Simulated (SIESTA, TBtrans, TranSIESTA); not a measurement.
# Transport through 1,3-propanediamine between two Pd chains (relaxed at zero bias, lead layers held), part 3 of 3

How does 1,3-propanediamine between two Pd chains (relaxed at zero bias, lead layers held) carry current as the voltage rises? The current runs along the third cell vector; the first and last atoms are layers of the leads.

SIESTA 5.4.2, TranSIESTA 5.4.2 and TBtrans 5.4.2; PBE, numerical atomic orbitals (DZP), PseudoDojo norm-conserving files converted to PSML; Green functions with half-infinite leads (the session's first sound run).

So far, transmission at the Fermi level: step 5 (T(E) at 0 V) 0.0168; step 7 (bias 0.1 V) 0.0173; step 9 (bias 0.2 V) 0.0194; step 11 (bias 0.4 V) 0.0216; step 14 (bias 0.7 V) 0.0293.

In doubt: a PseudoDojo file used here is known to give poor structures and forces, which bears on pressures, cells, forces and phonons.

## (18) The junction at zero bias, case period 6.9 Å

This step: PBE, numerical atomic orbitals (DZP), PseudoDojo norm-conserving files converted to PSML; open system by non-equilibrium Green functions (TranSIESTA 5.4.2).

System of this step: 1,3-propanediamine between two Pd chains as built, then relaxed. The cell holds 25 atoms: 10 Pd, 10 H, 2 N and 3 C. Its edges and angles: a = 9.490 Å, b = 9.000 Å, c = 31.192 Å, α = 90.0°, β = 90.0°, γ = 90.0°. Regions: left electrode layer, 3 atoms (3 Pd); scattering region, 19 atoms (4 Pd, 10 H, 2 N and 3 C); right electrode layer, 3 atoms (3 Pd). Vacuum lies along a and b. The structure's axis is c.

Changed here: period 6.9 Å.

File DEV.fdf:

```
SystemLabel DEV
NumberOfAtoms 25
NumberOfSpecies 4
%block ChemicalSpeciesLabel
  1 46 Pd
  2 1 H
  3 7 N
  4 6 C
%endblock ChemicalSpeciesLabel
LatticeConstant 1.0 Ang
%block LatticeVectors
  9.489744 0.000000 0.000000
  0.000000 9.000000 0.000000
  0.000000 0.000000 31.192155
%endblock LatticeVectors
AtomicCoordinatesFormat Ang
%block AtomicCoordinatesAndAtomicSpecies
  4.744872 4.500000 1.250000 1
  4.744872 4.500000 3.750000 1
  4.744872 4.500000 6.250000 1
  4.229834 4.500004 8.679723 1
  5.024231 4.500004 11.080985 1
  3.384459 3.670233 12.943600 2
  3.384474 5.329700 12.943623 2
  4.002088 4.500051 13.011178 3
  5.420268 3.606669 14.289773 2
  5.420267 5.393339 14.289772 2
  4.750263 4.499975 14.303785 4
  3.210962 3.602804 15.596076 2
  3.210960 5.397176 15.596080 2
  3.883457 4.499998 15.596086 4
  4.750288 4.499986 16.888378 4
  5.420273 5.393333 16.902380 2
  5.420265 3.606660 16.902382 2
  4.002075 4.500027 18.181023 3
  3.384516 5.329714 18.248592 2
  3.384491 3.670266 18.248568 2
  5.024215 4.499994 20.111179 1
  4.229855 4.499999 22.512425 1
  4.744872 4.500000 24.942155 1
  4.744872 4.500000 27.442155 1
  4.744872 4.500000 29.942155 1
%endblock AtomicCoordinatesAndAtomicSpecies
XC.Functional GGA
XC.Authors PBE
PAO.BasisSize DZP
PAO.EnergyShift 0.01 Ry
PAO.SplitNorm 0.15
Mesh.Cutoff 300 Ry
ElectronicTemperature 300 K
Spin non-polarized
MaxSCFIterations 100
SCF.MustConverge true
SCF.DM.Tolerance 0.002
SCF.H.Tolerance 0.03 eV
TS.SCF.DM.Tolerance 0.0001
TS.SCF.H.Tolerance 2.205e-04 Ry
SCF.Mixer.Method Pulay
SCF.Mixer.Weight 0.1
SCF.Mixer.History 10
WriteMullikenPop 1
%block kgrid.MonkhorstPack
  1 0 0 0.0
  0 1 0 0.0
  0 0 5 0.0
%endblock kgrid.MonkhorstPack
%block TS.Elecs
  Left
  Right
%endblock TS.Elecs
%block TS.Elec.Left
  HS ELEC.TSHS
  DM-init bulk
  chemical-potential Left
  semi-inf-direction -A3
  electrode-position 1
  bulk true
  Eta 0.0001 eV
  Out-of-core true
  tbt.Out-of-core false
%endblock TS.Elec.Left
%block TS.Elec.Right
  HS ELEC.TSHS
  DM-init bulk
  chemical-potential Right
  semi-inf-direction +A3
  electrode-position end -1
  bulk true
  Eta 0.0001 eV
  Out-of-core true
  tbt.Out-of-core false
%endblock TS.Elec.Right
%block TS.ChemPots
  Left
  Right
%endblock TS.ChemPots
%block TS.ChemPot.Left
  mu V/2
  contour.eq
    begin
      C-Left
      T-Left
    end
%endblock TS.ChemPot.Left
%block TS.Contour.C-Left
  part circle
  from -110.0 eV + V/2 to -10 kT + V/2
  points 40
  method g-legendre
%endblock TS.Contour.C-Left
%block TS.Contour.T-Left
  part tail
  from prev to inf
  points 10
  method g-fermi
%endblock TS.Contour.T-Left
%block TS.ChemPot.Right
  mu -V/2
  contour.eq
    begin
      C-Right
      T-Right
    end
%endblock TS.ChemPot.Right
%block TS.Contour.C-Right
  part circle
  from -110.0 eV - V/2 to -10 kT - V/2
  points 40
  method g-legendre
%endblock TS.Contour.C-Right
%block TS.Contour.T-Right
  part tail
  from prev to inf
  points 10
  method g-fermi
%endblock TS.Contour.T-Right
TS.Elecs.Neglect.Principal true
TS.Contours.Eq.Pole 2.5 eV
%block TS.Contours.nEq
  neq
%endblock TS.Contours.nEq
%block TS.Contour.nEq.neq
  part line
  from -|V|/2 - 5 kT to |V|/2 + 5 kT
  delta 0.02 eV
  method mid-rule
%endblock TS.Contour.nEq.neq
SaveElectrostaticPotential true
DM.UseSaveDM true
SolutionMethod transiesta
TS.Voltage 0 eV
TS.SCF.dQ.Converge false
TS.Contours.nEq.Eta 0.005 eV
```

Started as:

```bash
$ OMP_NUM_THREADS=1 mpirun -n 4 siesta DEV.fdf > main.v0.scf0.out
```

It took 43 s on 4 MPI ranks of Arm Neoverse V2, shared host; peak memory 1.2 GiB.

The run finished; it serves as a test, and its numbers are not taken as the result.

Side by side:

```tsv
quantity	this run	sound run	difference
excess charge of the open region (e)	-0.875	-0.157	-0.718
```

The two runs differ clearly in the excess charge of the open region: -0.875 e against -0.157 e.

## (19) T(E) at 0 V, case period 6.9 Å

This step: PBE, numerical atomic orbitals (DZP), PseudoDojo norm-conserving files converted to PSML; open system by non-equilibrium Green functions (TBtrans 5.4.2).

File TBT.fdf:

```
TS.Voltage 0 eV
%block TBT.k
  1 0 0 0.0
  0 1 0 0.0
  0 0 1 0.0
%endblock TBT.k
%block TBT.Contour.line
  from -2.0125 eV to 2.0125 eV
  delta 0.025 eV
  method mid-rule
%endblock TBT.Contour.line
TBT.T.Bulk true
TBT.DOS.Gf true
TBT.T.Eig 3
TBT.Elecs.Eta 0.0001 eV
TBT.DOS.A true
TBT.Current.Orb true
%include DEV.fdf
```

Started as:

```bash
$ OMP_NUM_THREADS=1 mpirun -n 4 tbtrans TBT.fdf > main.v0.tbt0.out
```

Run time: 1.7 s. Hardware: 4 MPI ranks; peak memory 0.24 GiB.

The run finished; it serves as a test, and its numbers are not taken as the result.

The two runs compared:

```tsv
quantity	this run	sound run	difference
transmission at the Fermi level	0.0059183	0.016815	-0.0109
open channels of the lead	3.9976	3.9969	7.3e-4
conductance (G₀)	0.037236	0.017403	0.0198
thermopower (μV/K)	179.24	3.5062	176
```

One result that differs is the thermopower, 179 μV/K against 3.51 μV/K.

## (20) Results

```json
{"conductance, first run": "0.0174 G₀", "largest force component left on a free atom in the relaxation shown, at its settings": "0.0460 eV/Å", "current at 0.7 V, first run": "1.26 μA"}
```

**Reading.** The junction conducts 0.0174 G0 at zero bias and carries 1.26 μA at 0.7 V. The junction passes 0.44 % of what the lead's channels allow, which is tunnelling. At 0.7 V the self-consistent current is 0.85 times what the zero-bias transmission gives. The open region's charge is off by over 0.1 electron in 6 of the runs shown, so levels there can be shifted. No spin polarisation was allowed, although thin structures of Pd can carry moments. Semilocal functionals misplace molecular levels, as a rule towards the Fermi level. The leads are evenly spaced chains of single atoms, an idealisation: real ones can dimerise or buckle, and some carry moments. Of the session's 18 records, 2 are not shown: repeated electrode runs and relaxations, cycles of the same form as earlier ones, some side tests of settings, or summaries that rest on unsound runs.

[Logs are printed without paths, hosts, clocks, repeated set-up lines and the standing remarks that a program may print on its own settings, such as how far it seeks lower states.]

[Hosts, paths, dates, database ids (printed as entryN), source tags and the programs' standing remarks are cut or masked in the printed files.]
